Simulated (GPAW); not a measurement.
# S K ELNES/XANES of SrLi2SnS4 (I-42m) from DFT

What does one-electron theory with a core hole give for the S K edge of SrLi2SnS4 (I-42m)?

Method: X-ray absorption from dipole matrix elements to empty bands, plane-wave PAW PBE, in GPAW 26.7.0.

## 1. Starting point

The structure is tetragonal, space group I-42m (No. 121). The conventional cell has a = 6.659 Å, b = 6.659 Å, c = 7.918 Å, α = 90.00°, β = 90.00°, γ = 90.00°. Nearest to Sn lie 4 S at 2.37 Å. Nearest to Sr lie 8 S at 3.08 to 3.25 Å. Nearest to S lie 1 Sn at 2.37 Å and 2 Li at 2.47 Å and 2 Sr at 3.08 to 3.25 Å. Li has 4 S at 2.47 Å nearest. Farther neighbours and most contacts between anions are not listed.

## 2. The field without a hole

A plain self-consistent run shows whether there is a gap, which decides the set-up of the core-hole run.

The input, scf.py:

```python
import numpy as np
from ase import Atoms
from ase.parallel import parprint, paropen
from gpaw import GPAW, PW, FermiDirac, Mixer, MixerDif, setup_paths
from gpaw.test import gen
setup_paths.insert(0, '.')
gen('S', name='nch1s', xcname='PBE', corehole=(1, 0, 0), write_xml=True)
from gpaw.mpi import world
world.barrier()

atoms = Atoms('SnSrS4Li2',
    cell=[[-3.3295, 3.3295, 3.959],
     [3.3295, -3.3295, 3.959],
     [3.3295, 3.3295, -3.959]],
    scaled_positions=[[0, 0, 0],
     [0.5, 0.5, 0],
     [0.37794, 0.96474, 0],
     [0.62206, 0.62206, 0.5868],
     [0.96474, 0.37794, 0],
     [0.03526, 0.03526, 0.4132],
     [0.75, 0.25, 0.5],
     [0.25, 0.75, 0.5]],
    pbc=True)
atoms.calc = calc = GPAW(legacy_gpaw=True, mode=PW(500, force_complex_dtype=True), xc='PBE', setups={2: 'nch1s'},
    kpts={'size': (4, 4, 4), 'gamma': True}, occupations=FermiDirac(0.05),
    charge=0, mixer=Mixer(0.1, 5, 50), maxiter=150,
    convergence={'density': 0.0001, 'eigenstates': 1e-6}, txt='scf.txt')
energy = atoms.get_potential_energy() + calc.get_reference_energy()
ef = calc.get_fermi_level()
out = dict(energy=energy, fermi=ef, forces=atoms.get_forces().tolist())
parprint(f'all-electron energy {energy:.4f} eV, Fermi level {ef:.4f} eV')
ev = np.array([[calc.get_eigenvalues(k, s) for k in range(len(calc.get_ibz_k_points()))] for s in range(calc.get_number_of_spins())])
out['homo'], out['lumo'], out['counts'] = ev[ev < ef].max(), ev[ev > ef].min(), sorted(set((ev < ef).sum((0, 2)).tolist()))
out['filled'] = (ev[:, 0] < ef).sum(1).tolist()
import json
with paropen('out.json', 'w') as f:
    json.dump(out, f)
```

Launch:

```
$ OMP_NUM_THREADS=1 mpirun -n 4 gpaw python scf.py
```

Numbers of over 12 decimals in the logs are rounded to 6 here.

The log of the run:

```text
Input parameters:
  convergence: {density: 0.0001,
                eigenstates: 1e-06}
  kpts: {gamma: True,
         size: (4, 4, 4)}
  maxiter: 150
  mixer: {backend: pulay,
          beta: 0.1,
          method: separate,
          nmaxold: 5,
          weight: 50}
  mode: {ecut: 500.0,
         force_complex_dtype: True,
         name: pw}
  occupations: {fixmagmom: False,
                name: fermi-dirac,
                width: 0.05}
  setups: {2: nch1s}
  xc: PBE

Initialize ...

[... PAW data sets ...]

Reference energy: -298343.518847  # eV

Spin-paired calculation

[... convergence settings ...]
Symmetries present (total): 2
  [... symmetry matrices ...]

64 k-points: 4 x 4 x 4 Monkhorst-Pack grid + [1/8,1/8,1/8]
24 k-points in the irreducible part of the Brillouin zone
       k-points in crystal coordinates                weights
   0:     0.00000000    0.00000000    0.00000000          1/64
   1:     0.00000000    0.00000000    0.25000000          2/64
   2:     0.00000000    0.00000000    0.50000000          1/64
   3:     0.00000000    0.25000000    0.00000000          4/64
   4:     0.00000000    0.25000000    0.50000000          4/64
   5:     0.00000000    0.50000000    0.25000000          2/64
   6:     0.00000000    0.50000000    0.50000000          2/64
   7:     0.25000000   -0.25000000    0.00000000          2/64
   8:     0.25000000   -0.25000000    0.25000000          4/64
   9:     0.25000000   -0.25000000    0.50000000          2/64
          ...
  23:     0.50000000    0.50000000    0.50000000          1/64

Wave functions: Plane wave expansion
  Cutoff energy: 500.000 eV
  Number of coefficients (min, max): 4438, 4486
  Pulay-stress correction: 0.000000 eV/Ang^3 (de/decut=0.000000)
  Using FFTW library
  Wavefunction extrapolation:
    Improved wavefunction reuse through dual PAW basis

Occupation numbers: Fermi-Dirac:
  width: 0.0500  # eV

Eigensolver
   Davidson(niter=2)

Densities:
  Coarse grid: 32*32*32 grid
  Fine grid: 64*64*64 grid
  Total Charge: 0.000000

Density mixing:
  Method: separate
  Backend: pulay
  Linear mixing parameter: 0.1
  old densities: 5
  Width of damping distribution: 1.1
  Damping of long wavelength oscillations: 50

[... Hamiltonian set-up ...]
Number of atoms: 8
Number of atomic orbitals: 38
Number of bands in calculation: 34
Number of valence electrons: 50
Bands to converge: occupied

... initialized

Initializing position-dependent things.

Density initialized from atomic densities
Creating initial wave functions:
  34 bands from LCAO basis set

          S

                 S
             Sr Li S

                      Li

             Sn
                  S

Atomic positions and initial magnetic moments

Positions:
   0 Sn     0.000000    0.000000    0.000000    ( 0.0000,  0.0000,  0.0000)
   1 Sr     0.000000    0.000000    3.959000    ( 0.0000,  0.0000,  0.0000)
   2 S      1.953751   -1.953751    5.315670    ( 0.0000,  0.0000,  0.0000)
   3 S      1.953751    1.953751    2.602330    ( 0.0000,  0.0000,  0.0000)
   4 S     -1.953751    1.953751    5.315670    ( 0.0000,  0.0000,  0.0000)
   5 S      1.375749    1.375749   -1.356670    ( 0.0000,  0.0000,  0.0000)
   6 Li    -0.000000    3.329500    1.979500    ( 0.0000,  0.0000,  0.0000)
   7 Li     3.329500    0.000000    1.979500    ( 0.0000,  0.0000,  0.0000)

Unit cell:
           periodic     x           y           z      points  spacing
  1. axis:    yes   -3.329500    3.329500    3.959000    32     0.1593
  2. axis:    yes    3.329500   -3.329500    3.959000    32     0.1593
  3. axis:    yes    3.329500    3.329500   -3.959000    32     0.1471

  Lengths:   6.151814   6.151814   6.151814
  Angles:  114.466212 114.466212  99.885913

Effective grid spacing dv^(1/3) = 0.1750

iter:   1   -37.037674
iter:   2   -36.503680   -1.11  -1.03
iter:   3   -35.746875   -1.31  -1.11
iter:   4   -35.766460   -2.03  -1.42
iter:   5   -35.782780   -2.43  -1.60
iter:   6   -35.773056c  -3.11  -2.20
iter:   7   -35.769103c  -3.72  -2.32
iter:   8   -35.768239c  -4.07  -2.68
iter:   9   -35.768099c  -4.55  -2.87
iter:  10   -35.768001c  -5.72  -3.32
iter:  11   -35.768005c  -6.99c -3.59
iter:  12   -35.768017c  -6.41c -3.62
iter:  13   -35.768012c  -7.35c -3.84
iter:  14   -35.768013c  -6.77c -3.92
iter:  15   -35.768012c  -7.61c -4.16c

Converged after 15 iterations.

Dipole moment: (0.000000, -0.000000, 0.000000) |e|*Ang

Energy contributions relative to reference atoms: (reference = -298343.518847)

Kinetic:        +50.011051
Potential:      -46.409793
External:        +0.000000
XC:             -39.306407
Entropy (-ST):   -0.000000
Local:           -0.062863
SIC:             +0.000000
--------------------------
Free energy:    -35.768012
Extrapolated:   -35.768012

Showing only first 2 kpts
 Kpt  Band  Eigenvalues  Occupancy
  0    23      3.17490    2.00000
  0    24      3.17490    2.00000
  0    25      6.24552    0.00000
  0    26      7.49992    0.00000

  1    23      2.96010    2.00000
  1    24      2.99768    2.00000
  1    25      6.57044    0.00000
  1    26      7.47495    0.00000

Fermi level: 4.56642

Gap: 2.682 eV
Transition (v -> c):
  (s=0, k=23, n=24, [0.50, 0.50, 0.50]) -> (s=0, k=23, n=25, [0.50, 0.50, 0.50])
No difference between direct/indirect transitions

Forces in eV/Ang:
  0 Sn    0.00000   -0.00000   -0.00002
  1 Sr   -0.00000    0.00000    0.00000
  2 S    -0.26326    0.26326    0.27018
  3 S    -0.26324   -0.26324   -0.27016
  4 S     0.26326   -0.26326    0.27018
  5 S     0.26324    0.26324   -0.27016
  6 Li    0.00000    0.00000   -0.00000
  7 Li   -0.00000   -0.00000   -0.00000
Scalar-relativistic atomic PBE calculation for S (Sulfur, Z=16)
Core hole in 1s state (1s occupation: 2.0)
450 radial gridpoints.
|------------------------------------------------|
|------------------------------------------------|
[... the atom generator's iteration count ...]

Energy contributions:
-------------------------
Kinetic:     +400.475044
XC:           -25.464799
Potential:   -774.020431
-------------------------
Total:       -399.010186

state      eigenvalue         ekin         rmax
-----------------------------------------------
1s^2.0 :   -88.400017   122.217219        0.063
2s^2.0 :    -7.779192    18.562705        0.388
2p^6.0 :    -5.751522    17.633089        0.326
3s^2.0 :    -0.634076     2.729428        1.412
3p^4.0 :    -0.257545     1.914451        1.605
-----------------------------------------------
(units: Bohr and Hartree)

Generating PAW setup
Kinetic energy of the core from tauc = 388.453022
Cutoffs:
rc(s)=1.840
rc(p)=1.850
rc(d)=1.700
rc(vbar)=1.720
rc(comp)=1.430
rc(nct)=1.850

Kinetic energy of the core states: 387.358382
Charge: 0.0
Core electrons: 10.0
Valence electrons: 6.0
Pseudo-core charge: 0.058697
Shape function alpha=4.890
Pseudo-electron charge 6.443685
state    eigenvalue         norm
--------------------------------
3s(2) :    -0.634076     1.192540
*s    :     0.365924
3p(4) :    -0.257545     0.999977
*p    :     0.742455
*d    :     0.000000
--------------------------------

Diagonalizing with gridspacing h=0.050

state   all-electron     PAW
-------------------------------
3s:      -0.634076    -0.634693
3p:      -0.257545    -0.257957
*d:                    0.042231
*f:                    0.074234
-------------------------------
all-electron energy -298379.2869 eV, Fermi level 4.5664 eV
```

Elapsed: 19 s, on 4 MPI ranks of Intel Xeon Platinum 8488C (Sapphire Rapids), shared host; peak memory 0.26 GiB; 70 s of CPU time.

The mesh shows a gap of 2.68 eV, so the hole is first treated in a charged cell, without the excited electron.

## 3. Cell without a hole, the energy reference

The photon energy needs a difference of total energies, so the cell and mesh of the coming hole run are first run without a hole.

Edit scf.py of step 2 so:

```diff
@@ -24,3 +24,3 @@
 atoms.calc = calc = GPAW(legacy_gpaw=True, mode=PW(500, force_complex_dtype=True), xc='PBE', setups={2: 'nch1s'},
-    kpts={'size': (4, 4, 4), 'gamma': True}, occupations=FermiDirac(0.05),
+    kpts={'size': (3, 3, 3), 'gamma': True}, occupations=FermiDirac(0.02),
     charge=0, mixer=Mixer(0.1, 5, 50), maxiter=150,
```

The log of the run:

```text
Input parameters:
  convergence: {density: 0.0001,
                eigenstates: 1e-06}
  kpts: {gamma: True,
         size: (3, 3, 3)}
  maxiter: 150
  mixer: {backend: pulay,
          beta: 0.1,
          method: separate,
          nmaxold: 5,
          weight: 50}
  mode: {ecut: 500.0,
         force_complex_dtype: True,
         name: pw}
  occupations: {fixmagmom: False,
                name: fermi-dirac,
[...]
3s(2) :    -0.634076     1.192540
*s    :     0.365924
3p(4) :    -0.257545     0.999977
*p    :     0.742455
*d    :     0.000000
--------------------------------

Diagonalizing with gridspacing h=0.050

state   all-electron     PAW
-------------------------------
3s:      -0.634076    -0.634693
3p:      -0.257545    -0.257957
*d:                    0.042231
*f:                    0.074234
-------------------------------
all-electron energy -298379.2830 eV, Fermi level 4.1976 eV
[key lines of the parts left out:]
Converged after 15 iterations.
Dipole moment: (0.000000, -0.000000, 0.000001) |e|*Ang
Free energy:    -35.764125
Fermi level: 4.19764
```

Elapsed: 11 s, on 4 MPI ranks; peak memory 0.22 GiB.

Reference energy: -298379.283 eV with the cores included.

[end of part 1 of 2]

[Banner, clock and machine lines of the logs are left out without a mark of their own.]

[Logs are printed without paths, hosts, clocks, repeated set-up lines and the standing remarks that a program may print on its own settings, such as how far it seeks lower states.]

[Hosts, paths, dates, database ids (printed as entryN), source tags and the programs' standing remarks are cut or masked in the printed files.]

[Lists of maxima count a maximum above −3 eV only where it reaches 4 % of the highest in the window and stands out from its surroundings by 2 % of it (1.5 % where it reaches 55 %); shoulders and weaker maxima are passed over, and of the rest the first, up to two pre-edge ones and the few strongest are named.]
